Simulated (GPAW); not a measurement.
# Screening of a field by 1T-MnSe2 monolayer, part 3 of 3

How does 1T-MnSe2 monolayer screen a perpendicular field?

GPAW 26.7.0; GPAW, PAW setups; layer in a repeated cell with vacuum, relaxation of atoms and in-plane cell (the session's first sound run).

So far. Step 8 (Field on): The dipole is now 0.0301 e Å, against 3.2e-4 in the run without a field. Step 9 (In a field): The dipole is now 0.0603 e Å, against 3.2e-4 in the run without a field.

### Step 10. In a field

Level of this step: GPAW, PAW setups; slab in vacuum (GPAW).

Input file run.py:

```python
import json
import numpy as np
from ase import Atoms
from gpaw import GPAW, PW
from gpaw.external import ConstantElectricField

slab = Atoms(
    ['Se', 'Mn', 'Se'],
    positions=[
        [1.74100, 1.00517, 8.00000],
        [-0.00000, -0.00000, 9.43866],
        [-0.00000, 2.01033, 10.87732]],
    cell=[[3.48199, 0.0, 0.0], [-1.741, 3.01549, 0.0], [0.0, 0.0, 18.8773]],
    pbc=[True, True, False],
    magmoms=[0.0, 4.0, 0.0])

slab.calc = GPAW(mode=PW(400), xc='PBE', kpts={'size': (9, 9, 1), 'gamma': True},
                 occupations={'name': 'fermi-dirac', 'width': 0.05}, nbands='160%',
                 convergence={'density': 1e-05}, maxiter=200,
                 poissonsolver={'dipolelayer': 'xy'},
                 external=ConstantElectricField(0.3, [0, 0, 1]),
                 symmetry={'tolerance': 1e-3}, txt='slab.txt')
result = {}
energy = slab.get_potential_energy()
fermi = slab.calc.get_fermi_level()
v = slab.calc.get_electrostatic_potential().mean((0, 1)) - fermi
n = slab.calc.get_pseudo_density().mean((0, 1))
L = slab.cell[2, 2]
z = np.arange(len(v)) * L / len(v)
low, high = slab.positions[:, 2].min(), slab.positions[:, 2].max()
below, above = np.interp([low - 5.8, high + 5.8], z, v)
slopes = [np.interp(x, z, np.gradient(v, z)) for x in (low - 5.8, high + 5.8)]
eps = np.array([[slab.calc.get_eigenvalues(k, s) for k in range(len(slab.calc.get_ibz_k_points()))]
                for s in range(slab.calc.get_number_of_spins())]) - fermi
top, bottom = eps[eps < 0].max(), eps[eps > 0].min()
dipole = slab.get_dipole_moment()[2]
print(f'energy {energy:.4f} eV, Fermi level {fermi:.4f} eV, dipole {dipole:.5f} e A')
print(f'potential 5.8 A off the faces, from the Fermi level: lower {below:.4f} eV, upper {above:.4f} eV')
print(f'slope of the potential there: lower {slopes[0]:.5f}, upper {slopes[1]:.5f} eV/A')
print(f'nearest levels on the mesh: {top:.4f} and {bottom:.4f} eV')
print('magnetic moment', round(slab.get_magnetic_moment(), 3))
result.update(energy=energy, fermi=fermi, dipole=dipole, below=below, above=above, slopes=slopes, edges=[top, bottom],
              z=z.tolist(), v=v.tolist(), n=n.tolist(), positions=slab.positions.tolist(),
              forces=slab.get_forces(apply_constraint=False).tolist(), moments=slab.get_magnetic_moments().tolist())
json.dump(result, open('result.json', 'w'))
```

Launch:

```console
$ OMP_NUM_THREADS=1 OPENBLAS_NUM_THREADS=1 python run.py
```

The program printed:

```text
energy -18.0911 eV, Fermi level -1.5238 eV, dipole 0.09042 e A
potential 5.8 A off the faces, from the Fermi level: lower 5.8685 eV, upper 4.3098 eV
slope of the potential there: lower -0.00007, upper -0.00002 eV/A
nearest levels on the mesh: -0.0183 and 0.0973 eV
magnetic moment 2.808
```

Elapsed: 2.5 min, on 1 thread of INTEL XEON PLATINUM 8581C at 2.10GHz (Emerald Rapids), shared host; peak memory 0.35 GiB.

Electrostatic potential energy of an electron (without an applied field's), less the Fermi level, planar mean against z:

```
z (Å)  electrostatic potential energy of an electron (without an applied field's), less the Fermi level, planar mean (eV)
  0.0                                                                                                                5.09
  0.5                                                                                                                5.87
  1.0                                                                                                                5.87
  1.5                                                                                                                5.87
  2.0                                                                                                                5.87
  2.5                                                                                                                5.87
  3.0                                                                                                                5.87
  3.5                                                                                                                5.87
  4.0                                                                                                                5.87
  4.5                                                                                                                5.87
  5.0                                                                                                                5.86
  5.5                                                                                                                5.83
  6.0                                                                                                                5.72
  6.5                                                                                                                5.25
  7.0                                                                                                                3.22
  7.5                                                                                                               -4.73
  8.0                                                                                                               -17.7
  8.5                                                                                                               -7.44
  9.0                                                                                                               -6.50
  9.5                                                                                                               -10.5
 10.0                                                                                                               -5.75
 10.5                                                                                                               -10.9
 11.0                                                                                                               -17.1
 11.5                                                                                                               -2.97
 12.0                                                                                                                2.63
 12.5                                                                                                                3.95
 13.0                                                                                                                4.23
 13.5                                                                                                                4.29
 14.0                                                                                                                4.31
 14.5                                                                                                                4.31
 15.0                                                                                                                4.31
 15.5                                                                                                                4.31
 16.0                                                                                                                4.31
 16.5                                                                                                                4.31
 17.0                                                                                                                4.31
 17.5                                                                                                                4.31
 18.0                                                                                                                4.31
 18.5                                                                                                                4.37
```

The dipole is now 0.0904 e Å, against 3.2e-4 in the run without a field.

### Step 11. The series

The members are put on one axis.

This step: induced dipole against applied field (GPAW 26.7.0).

The dipole along the normal by field:

```
field (V/Å)  dipole along the normal (e·Å)
     -0.200                        -0.0603
     -0.100                        -0.0301
     -0.050                        -0.0151
      0.000                         3.2e-4
      0.050                         0.0151
      0.100                         0.0301
      0.200                         0.0603
      0.300                         0.0904
```

### Step 12. Summary of results

```yaml
work_function_both_faces: 5.08 eV
dipole_along_the_normal: 3.2e-4 e Å, near the numerical noise
induced_dipole_per_field: 0.301 e Å per V/Å
out_of_plane_polarisability_per_area_alpha_eps_0_a: 5.19 Å
```

In words: The field induces 0.301 e Å per V/Å, a polarisable thickness α/(ε0 A) of 5.19 Å beside 2.88 Å between the outermost nuclei. A perfect conductor would give the distance between its two image planes; a dielectric of thickness t gives t(1 - 1/ε). The induced dipole is linear in the field over this range. The small printed dipole stands for a step of -5.5 meV from the lower to the upper face, and the probes find -3.3 meV; values this small are near the numerical noise of both. One magnetic start was tried; another order may lie lower. The layer's cell and atoms come from the relaxation; spin-orbit coupling and temperature are left out.

[Logs are printed without paths, hosts, clocks, repeated set-up lines and the standing remarks that a program may print on its own settings, such as how far it seeks lower states.]

[Hosts, paths, dates, database ids (printed as entryN), source tags and the programs' standing remarks are cut or masked in the printed files.]
